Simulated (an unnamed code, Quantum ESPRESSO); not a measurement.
# 2H-WSTe, 1 layer: capacitance across a vacuum gap, part 2 of 5

How does the Fermi level of 2H-WSTe, 1 layer move as charge is added against a counter-electrode?

Quantum ESPRESSO 7.5; plane-wave DFT, PBE, GBRV ultrasoft pseudopotentials; geometry by the unnamed code with PAW datasets.

So far: The starting structure; Relaxation with the unnamed code.

### Step 3. Ground state: charge -0.0294 e

ESM with bc3 puts vacuum below and a metal electrode at the cell's upper end, z = c/2, which holds the counter charge and sets the zero of potential. tot_charge counts missing electrons, so a negative value adds electrons. The energies and forces that the log prints for charged cells are not used here.

Level of this step: plane-wave DFT, PBE, GBRV ultrasoft pseudopotentials (Quantum ESPRESSO 7.5).

q0.in

```
&control
  prefix = 'q0'
  outdir = './out'
  pseudo_dir = './pseudo'
  calculation = 'scf'
  tprnfor = .true.
/
&system
  ibrav = 0
  nat = 3
  ntyp = 3
  ecutwfc = 40
  ecutrho = 200
  occupations = 'smearing'
  smearing = 'fd'
  degauss = 0.004
  assume_isolated = 'esm'
  esm_bc = 'bc3'
  tot_charge = -0.0294
/
&electrons
  conv_thr = 1e-08
  mixing_beta = 0.4
  electron_maxstep = 120
  mixing_mode = 'local-TF'
/
ATOMIC_SPECIES
  Te  127.6000  te_pbe_v1.uspp.F.UPF
  W   183.8400  w_pbe_v1.2.uspp.F.UPF
  S   32.0600  s_pbe_v1.4.uspp.F.UPF
CELL_PARAMETERS angstrom
  3.36648409563339 0.00000000000000 -0.00000000000000
  -1.68324204781669 2.91546074825479 -0.00000000000000
  -0.00000000000000 -0.00000000000000 19.71365019120000
ATOMIC_POSITIONS crystal
  Te  0.333333333333 0.666666666667 0.066143087497
  W   -0.000000000000 -0.000000000000 0.163112737058
  S   0.333333333333 0.666666666667 0.238214550070
K_POINTS automatic
  30 30 1 0 0 0
```

Command:

```bash
$ OMP_NUM_THREADS=1 mpirun -n 4 pw.x -nk 4 -in q0.in > q0.out
```

Output:

```text
Program PWSCF v.7.5 starts
[citation notice left out]

     Parallel version (MPI & OpenMP), running on       4 processor cores
     Number of MPI processes:                 4
     Threads/MPI process:                     1

     MPI processes distributed on     1 nodes
[...]
Current dimensions of program PWSCF are:
     Max number of different atomic species (ntypx) = 10
     Max number of k-points (npk) =  40000
     Max angular momentum in pseudopotentials (lmaxx) =  4
     Message from routine setup:
     using ibrav=0 with symmetry is DISCOURAGED, use correct ibrav instead

     K-points division:     npool     =       4
     Subspace diagonalization in iterative solution of the eigenvalue problem:
     a serial algorithm will be used

     G-vector sticks info
     --------------------
     sticks:   dense  smooth     PW     G-vecs:    dense   smooth      PW
     Sum         559     439    139                62405    44519    7481

     Using Slab Decomposition

     bravais-lattice index     =            0
     lattice parameter (alat)  =       6.3617  a.u.
     unit-cell volume          =    1305.7121 (a.u.)^3
     number of atoms/cell      =            3
     number of atomic types    =            3
     number of electrons       =        26.03
     number of Kohn-Sham states=           17
     kinetic-energy cutoff     =      40.0000  Ry
     charge density cutoff     =     200.0000  Ry
     scf convergence threshold =      1.0E-08
     mixing beta               =       0.4000
     number of iterations used =            8  local-TF  mixing
     Exchange-correlation=  SLA  PW   PBX  PBC
                           (   1   4   3   4   0   0   0)

     Effective Screening Medium Method
     =================================
     Boundary Conditions: Vacuum-Slab-Metal
     total charge in unit cell        =  -0.0294
     grid points for fit at edges     =        4

     celldm(1)=   6.361733  celldm(2)=   0.000000  celldm(3)=   0.000000
     celldm(4)=   0.000000  celldm(5)=   0.000000  celldm(6)=   0.000000

     crystal axes: (cart. coord. in units of alat)
               a(1) = (   1.000000   0.000000  -0.000000 )
               a(2) = (  -0.500000   0.866025  -0.000000 )
               a(3) = (  -0.000000  -0.000000   5.855857 )

     reciprocal axes: (cart. coord. in units 2 pi/alat)
               b(1) = (  1.000000  0.577350  0.000000 )
               b(2) = (  0.000000  1.154701  0.000000 )
               b(3) = (  0.000000  0.000000  0.170769 )

     PseudoPot. # 1 for Te read from file:
     ./pseudo/te_pbe_v1.uspp.F.UPF
     Pseudo is Ultrasoft + core correction, Zval =  6.0
     Generated by new atomic code, or converted to UPF format
     Using radial grid of  891 points,  5 beta functions with:
                l(1) =   0
                l(2) =   0
                l(3) =   1
                l(4) =   1
                l(5) =   2
     Q(r) pseudized with  6 coefficients,  rinner =    1.800   1.800   1.800
                                                       1.800   1.800

     PseudoPot. # 2 for W  read from file:
     ./pseudo/w_pbe_v1.2.uspp.F.UPF
     Pseudo is Ultrasoft + core correction, Zval = 14.0
     Generated by new atomic code, or converted to UPF format
     Using radial grid of  923 points,  8 beta functions with:
                l(1) =   0
                l(2) =   0
                l(3) =   0
                l(4) =   1
                l(5) =   1
                l(6) =   2
                l(7) =   2
                l(8) =   3
     Q(r) pseudized with  6 coefficients,  rinner =    1.350   1.350   1.350
                                                       1.350   1.350   1.350
                                                       1.350

     PseudoPot. # 3 for S  read from file:
     ./pseudo/s_pbe_v1.4.uspp.F.UPF
     Pseudo is Ultrasoft + core correction, Zval =  6.0
     Generated by new atomic code, or converted to UPF format
     Using radial grid of  907 points,  6 beta functions with:
                l(1) =   0
                l(2) =   0
                l(3) =   1
                l(4) =   1
                l(5) =   2
                l(6) =   2
     Q(r) pseudized with  8 coefficients,  rinner =    1.300   1.300   1.300
                                                       1.300   1.300

     atomic species   valence    mass     pseudopotential
     Te                6.00   127.60000     Te( 1.00)
     W                14.00   183.84000     W ( 1.00)
     S                 6.00    32.06000     S ( 1.00)

      6 Sym. Ops. (no inversion) found

   Cartesian axes

     site n.     atom                  positions (alat units)
         1        Te     tau(   1) = (  -0.0000000   0.5773503   0.3873245  )
         2        W      tau(   2) = (   0.0000000  -0.0000000   0.9551649  )
         3        S      tau(   3) = (  -0.0000000   0.5773503   1.3949504  )

     number of k points=    91  Fermi-Dirac smearing, width (Ry)=  0.0040
                       cart. coord. in units 2pi/alat
        k(    1) = (   0.0000000   0.0000000   0.0000000), wk =   0.0022222
        k(    2) = (   0.0000000   0.0384900   0.0000000), wk =   0.0133333
        k(    3) = (   0.0000000   0.0769800   0.0000000), wk =   0.0133333
        k(    4) = (   0.0000000   0.1154701   0.0000000), wk =   0.0133333
        k(    5) = (   0.0000000   0.1539601   0.0000000), wk =   0.0133333
        k(    6) = (   0.0000000   0.1924501   0.0000000), wk =   0.0133333
        k(    7) = (   0.0000000   0.2309401   0.0000000), wk =   0.0133333
        k(    8) = (   0.0000000   0.2694301   0.0000000), wk =   0.0133333
        k(    9) = (   0.0000000   0.3079201   0.0000000), wk =   0.0133333
        k(   10) = (   0.0000000   0.3464102   0.0000000), wk =   0.0133333
[...]
k(   91) = (   0.3333333   0.5773503   0.0000000), wk =   0.0044444

     Dense  grid:    62405 G-vectors     FFT dimensions: (  30,  30, 180)

     Smooth grid:    44519 G-vectors     FFT dimensions: (  25,  25, 150)

     Initial potential from superposition of free atoms

     starting charge      25.8994, renormalised to      26.0294

     negative rho (up, down):  6.128E-02 0.000E+00
     Starting wfcs are   21 randomized atomic wfcs

     Self-consistent Calculation

     iteration #  1     ecut=    40.00 Ry     beta= 0.40
     Davidson diagonalization with overlap
[...]
total energy              =    -209.81599435 Ry
     estimated scf accuracy    <       0.03419514 Ry

     iteration #  5     ecut=    40.00 Ry     beta= 0.40
[...]
negative rho (up, down):  6.477E-02 0.000E+00

[...]
total energy              =    -209.80914235 Ry
     estimated scf accuracy    <       0.02787718 Ry

     iteration #  6     ecut=    40.00 Ry     beta= 0.40
[...]
negative rho (up, down):  6.428E-02 0.000E+00

[...]
total energy              =    -209.81090619 Ry
     estimated scf accuracy    <       0.00707863 Ry

     iteration #  7     ecut=    40.00 Ry     beta= 0.40
[...]
negative rho (up, down):  6.378E-02 0.000E+00

[...]
total energy              =    -209.81770490 Ry
     estimated scf accuracy    <       0.00254490 Ry

     iteration #  8     ecut=    40.00 Ry     beta= 0.40
[...]
negative rho (up, down):  6.353E-02 0.000E+00

[...]
total energy              =    -209.81863846 Ry
     estimated scf accuracy    <       0.00498346 Ry

     iteration #  9     ecut=    40.00 Ry     beta= 0.40
[...]
negative rho (up, down):  6.353E-02 0.000E+00

[...]
total energy              =    -209.81892567 Ry
     estimated scf accuracy    <       0.00251082 Ry

     iteration # 10     ecut=    40.00 Ry     beta= 0.40
[...]
negative rho (up, down):  6.370E-02 0.000E+00

[...]
total energy              =    -209.81793422 Ry
     estimated scf accuracy    <       0.00323648 Ry

     iteration # 11     ecut=    40.00 Ry     beta= 0.40
[...]
negative rho (up, down):  6.357E-02 0.000E+00

[...]
total energy              =    -209.81754842 Ry
     estimated scf accuracy    <       0.00075627 Ry

     iteration # 12     ecut=    40.00 Ry     beta= 0.40
[...]
c_bands:  1 eigenvalues not converged
     c_bands:  1 eigenvalues not converged
     c_bands:  1 eigenvalues not converged
     c_bands:  1 eigenvalues not converged
     c_bands:  1 eigenvalues not converged
[...]
negative rho (up, down):  6.361E-02 0.000E+00

[...]
total energy              =    -209.81802491 Ry
     estimated scf accuracy    <       0.00032474 Ry

     iteration # 13     ecut=    40.00 Ry     beta= 0.40
[...]
c_bands:  1 eigenvalues not converged
     c_bands:  1 eigenvalues not converged
[...]
negative rho (up, down):  6.390E-02 0.000E+00

[...]
total energy              =    -209.81810239 Ry
     estimated scf accuracy    <       0.00021408 Ry

     iteration # 14     ecut=    40.00 Ry     beta= 0.40
[...]
negative rho (up, down):  6.369E-02 0.000E+00

[...]
total energy              =    -209.81806796 Ry
     estimated scf accuracy    <       0.00051080 Ry

[...]
iteration # 26     ecut=    40.00 Ry     beta= 0.40
[...]
negative rho (up, down):  6.424E-02 0.000E+00

[...]
total energy              =    -209.81832764 Ry
     estimated scf accuracy    <       0.00000194 Ry

     iteration # 27     ecut=    40.00 Ry     beta= 0.40
[...]
negative rho (up, down):  6.424E-02 0.000E+00

[...]
total energy              =    -209.81832195 Ry
     estimated scf accuracy    <       0.00000048 Ry

     iteration # 28     ecut=    40.00 Ry     beta= 0.40
[...]
negative rho (up, down):  6.424E-02 0.000E+00

[...]
total energy              =    -209.81831992 Ry
     estimated scf accuracy    <       0.00000005 Ry

     iteration # 29     ecut=    40.00 Ry     beta= 0.40
[...]
negative rho (up, down):  6.424E-02 0.000E+00

[...]
total energy              =    -209.81831887 Ry
     estimated scf accuracy    <       0.00000001 Ry

     iteration # 30     ecut=    40.00 Ry     beta= 0.40
[...]
negative rho (up, down):  6.424E-02 0.000E+00

[...]
total energy              =    -209.81831872 Ry
     estimated scf accuracy    <       0.00000003 Ry

     iteration # 31     ecut=    40.00 Ry     beta= 0.40
[...]
negative rho (up, down):  6.424E-02 0.000E+00

[...]
total energy              =    -209.81831913 Ry
     estimated scf accuracy    <       0.00000003 Ry

     iteration # 32     ecut=    40.00 Ry     beta= 0.40
[...]
negative rho (up, down):  6.424E-02 0.000E+00

[...]
total energy              =    -209.81831930 Ry
     estimated scf accuracy    <       0.00000001 Ry

     iteration # 33     ecut=    40.00 Ry     beta= 0.40
[...]
negative rho (up, down):  6.424E-02 0.000E+00

[...]
End of self-consistent calculation

          k = 0.0000 0.0000 0.0000 (  5571 PWs)   bands (ev):

   -77.6413 -41.8674 -41.7596 -41.7596 -17.6136 -16.2517  -9.5740  -6.4123
    -6.4123  -6.1869  -4.4187  -4.4187  -3.4945  -0.8478  -0.8478   0.1058
     0.1059

          k = 0.0000 0.0385 0.0000 (  5567 PWs)   bands (ev):

   -77.6413 -41.8672 -41.7615 -41.7600 -17.5977 -16.2410  -9.5547  -6.4952
    -6.4050  -6.1400  -4.4544  -4.4365  -3.4987  -0.8757  -0.8321  -0.0838
     0.0848

          k = 0.0000 0.0770 0.0000 (  5589 PWs)   bands (ev):

   -77.6410 -41.8661 -41.7678 -41.7615 -17.5507 -16.2092  -9.4972  -6.6644
    -6.3852  -6.0784  -4.5572  -4.4858  -3.5167  -0.9438  -0.7948  -0.3519
     0.0327

          k = 0.0000 0.1155 0.0000 (  5609 PWs)   bands (ev):

   -77.6407 -41.8645 -41.7775 -41.7640 -17.4738 -16.1561  -9.4035  -6.8709
    -6.3573  -6.0511  -4.7151  -4.5541  -3.5621  -1.0324  -0.7661  -0.6899
    -0.0169

          k = 0.0000 0.1540 0.0000 (  5629 PWs)   bands (ev):

   -77.6402 -41.8623 -41.7903 -41.7672 -17.3696 -16.0817  -9.2767  -7.1002
    -6.3293  -6.0765  -4.9104  -4.6245  -3.6479  -1.2211  -0.9022  -0.7869
    -0.0195

          k = 0.0000 0.1925 0.0000 (  5621 PWs)   bands (ev):

   -77.6396 -41.8595 -41.8055 -41.7708 -17.2418 -15.9857  -9.1228  -7.3422
    -6.3112  -6.1761  -5.1154  -4.6789  -3.7793  -1.5131  -0.9104  -0.8711
     0.0412

[...]
the Fermi energy is    -2.2766 ev

!    total energy              =    -209.81831814 Ry
     estimated scf accuracy    <          6.4E-09 Ry
     smearing contrib. (-TS)   =      -0.00042561 Ry
     internal energy E=F+TS    =    -209.81789253 Ry

     The total energy is F=E-TS. E is the sum of the following terms:
     one-electron contribution =   -5544.33387294 Ry
     hartree contribution      =    2768.81629096 Ry
     xc contribution           =     -64.18528874 Ry
     ewald contribution        =    2629.88497818 Ry

     convergence has been achieved in  33 iterations

     negative rho (up, down):  6.424E-02 0.000E+00

     Forces acting on atoms (cartesian axes, Ry/au):

     atom    1 type  1   force =     0.00000000    0.00000000   -0.00828080
     atom    2 type  2   force =     0.00000000    0.00000000    0.00804982
     atom    3 type  3   force =     0.00000000    0.00000000    0.00064007

     Total force =     0.011566     Total SCF correction =     0.000303

[...]
=------------------------------------------------------------------------------=
   JOB DONE.
=------------------------------------------------------------------------------=
[...]
```

Hardware: 4 MPI ranks of Arm Neoverse V2, shared host.

This step gave:

| Property | Result |
| --- | --- |
| Fermi energy | -2.277 eV |
| vacuum line at the lower end of the cell, over the Fermi level | 3.129 eV |
| slope of the potential above | -0.5391 eV/Å |
| vacuum line at the upper end of the cell, over the Fermi level | 2.278 eV |

Electrostatic potential energy of an electron; zero at the Fermi level. Potential energy, planar mean against z:

| z (Å) | potential energy, planar mean (eV) |
| --- | --- |
| -9.5 | 3.13 |
| -9.0 | 3.13 |
| -8.5 | 3.13 |
| -8.0 | 3.13 |
| -7.5 | 3.13 |
| -7.0 | 3.13 |
| -6.5 | 3.13 |
| -6.0 | 3.13 |
| -5.5 | 3.13 |
| -5.0 | 3.13 |
| -4.5 | 3.13 |
| -4.0 | 3.13 |
| -3.5 | 3.13 |
| -3.0 | 3.13 |
| -2.5 | 3.13 |
| -2.0 | 3.12 |
| -1.5 | 3.10 |
| -1.0 | 3.01 |
| -0.5 | 2.66 |
| 0.0 | 1.25 |
| 0.5 | -0.0528 |
| 1.0 | 16.6 |
| 1.5 | 19.5 |
| 2.0 | 0.805 |
| 2.5 | -6.86 |
| 3.0 | -11.3 |
| 3.5 | -10.9 |
| 4.0 | -7.75 |
| 4.5 | -12.3 |
| 5.0 | -9.14 |
| 5.5 | 0.686 |
| 6.0 | 3.50 |
| 6.5 | 3.89 |
| 7.0 | 3.77 |
| 7.5 | 3.54 |
| 8.0 | 3.28 |
| 8.5 | 3.01 |
| 9.0 | 2.74 |
| 9.5 | 2.47 |

The run needed 33 iterations to bring the estimated error under 1e-08 Ry.

Inside the slab this potential holds the local part of the pseudopotentials, which can be repulsive at the nuclei; only its value in the vacuum has a meaning of its own.

Gauss's law asks for a slope of 180.95 q/A = -0.542 eV/Å in the gap; the run gives -0.539.

### Step 4. Self-consistent run: charge -0.0147 e

The charge is stepped; where the run before has converged, its density is the start.

q1.in is the input of step 3 with these lines changed:

```diff
@@ -1,3 +1,3 @@
 &control
-  prefix = 'q0'
+  prefix = 'q1'
   outdir = './out'
@@ -18,3 +18,3 @@
   esm_bc = 'bc3'
-  tot_charge = -0.0294
+  tot_charge = -0.0147
 /
@@ -25,2 +25,3 @@
   mixing_mode = 'local-TF'
+  startingpot = 'file'
 /
```

Command:

```bash
$ cp -r out/q0.save out/q1.save
$ OMP_NUM_THREADS=1 mpirun -n 4 pw.x -nk 4 -in q1.in > q1.out
```

Output:

```text
[banner, memory and clock lines left out]
Program PWSCF v.7.5 starts
[...]
Message from routine setup:
[...]
number of electrons       =        26.01
     number of Kohn-Sham states=           17
     kinetic-energy cutoff     =      40.0000  Ry
     charge density cutoff     =     200.0000  Ry
[...]
number of k points=    91  Fermi-Dirac smearing, width (Ry)=  0.0040
[...]
Dense  grid:    62405 G-vectors     FFT dimensions: (  30,  30, 180)
[...]
The initial density is read from file :
[...]
negative rho (up, down):  6.420E-02 0.000E+00
     Starting wfcs are   21 randomized atomic wfcs
[...]
negative rho (up, down):  6.422E-02 0.000E+00
[...]
estimated scf accuracy    <       0.01162755 Ry
[...]
negative rho (up, down):  6.425E-02 0.000E+00
[...]
estimated scf accuracy    <       0.00707106 Ry
[...]
negative rho (up, down):  6.403E-02 0.000E+00
[...]
estimated scf accuracy    <       0.00046223 Ry
[...]
negative rho (up, down):  6.395E-02 0.000E+00
[...]
estimated scf accuracy    <       0.00121676 Ry
[...]
negative rho (up, down):  6.390E-02 0.000E+00
[...]
estimated scf accuracy    <       0.00010150 Ry
[...]
negative rho (up, down):  6.391E-02 0.000E+00
[...]
estimated scf accuracy    <       0.00032114 Ry
[...]
negative rho (up, down):  6.393E-02 0.000E+00
[...]
estimated scf accuracy    <       0.00024566 Ry
[...]
negative rho (up, down):  6.393E-02 0.000E+00
[...]
estimated scf accuracy    <       0.00001085 Ry
[...]
negative rho (up, down):  6.395E-02 0.000E+00
[...]
estimated scf accuracy    <       0.00000692 Ry
[...]
negative rho (up, down):  6.411E-02 0.000E+00
[...]
estimated scf accuracy    <       0.00000396 Ry
[...]
negative rho (up, down):  6.414E-02 0.000E+00
[...]
estimated scf accuracy    <       0.00002380 Ry
[...]
negative rho (up, down):  6.418E-02 0.000E+00
[...]
estimated scf accuracy    <       0.00000094 Ry
[...]
negative rho (up, down):  6.418E-02 0.000E+00
[...]
estimated scf accuracy    <       0.00000135 Ry
[...]
negative rho (up, down):  6.421E-02 0.000E+00
[...]
estimated scf accuracy    <       0.00000062 Ry
[...]
negative rho (up, down):  6.425E-02 0.000E+00
[...]
estimated scf accuracy    <       0.00000016 Ry
[...]
negative rho (up, down):  6.424E-02 0.000E+00
[...]
estimated scf accuracy    <       0.00000010 Ry
[...]
negative rho (up, down):  6.424E-02 0.000E+00
[...]
estimated scf accuracy    <       0.00000007 Ry
[...]
negative rho (up, down):  6.426E-02 0.000E+00
[...]
the Fermi energy is    -3.4372 ev
!    total energy              =    -209.81518947 Ry
     estimated scf accuracy    <          8.6E-09 Ry
     smearing contrib. (-TS)   =      -0.00025326 Ry
     internal energy E=F+TS    =    -209.81493621 Ry
[...]
one-electron contribution =   -5542.20602644 Ry
     hartree contribution      =    2766.68299352 Ry
     xc contribution           =     -64.17688148 Ry
     ewald contribution        =    2629.88497818 Ry
     convergence has been achieved in  18 iterations
     negative rho (up, down):  6.426E-02 0.000E+00
[...]
Total force =     0.010037     Total SCF correction =     0.000244
[...]
```

Read from the output:

```
Fermi energy                                                   : -3.437 eV
vacuum line at the lower end of the cell, over the Fermi level : 3.154 eV
slope of the potential above                                   : -0.2695 eV/Å
vacuum line at the upper end of the cell, over the Fermi level : 3.438 eV
```

The electrode's potential over the Fermi level goes from 2.278 to 3.438 eV, the far face's from 3.129 to 3.154 eV.

(Part 2 of 5 ends here.)

[Logs are printed without paths, hosts, clocks, repeated set-up lines and the standing remarks that a program may print on its own settings, such as how far it seeks lower states.]

[Hosts, paths, dates, database ids (printed as entryN), source tags and the programs' standing remarks are cut or masked in the printed files.]

[Maps of the electrostatic potential energy from the unnamed code leave out the sawtooth potential of an applied field or a dipole correction, so their vacuum need not be flat; planar profiles and work functions include it.]
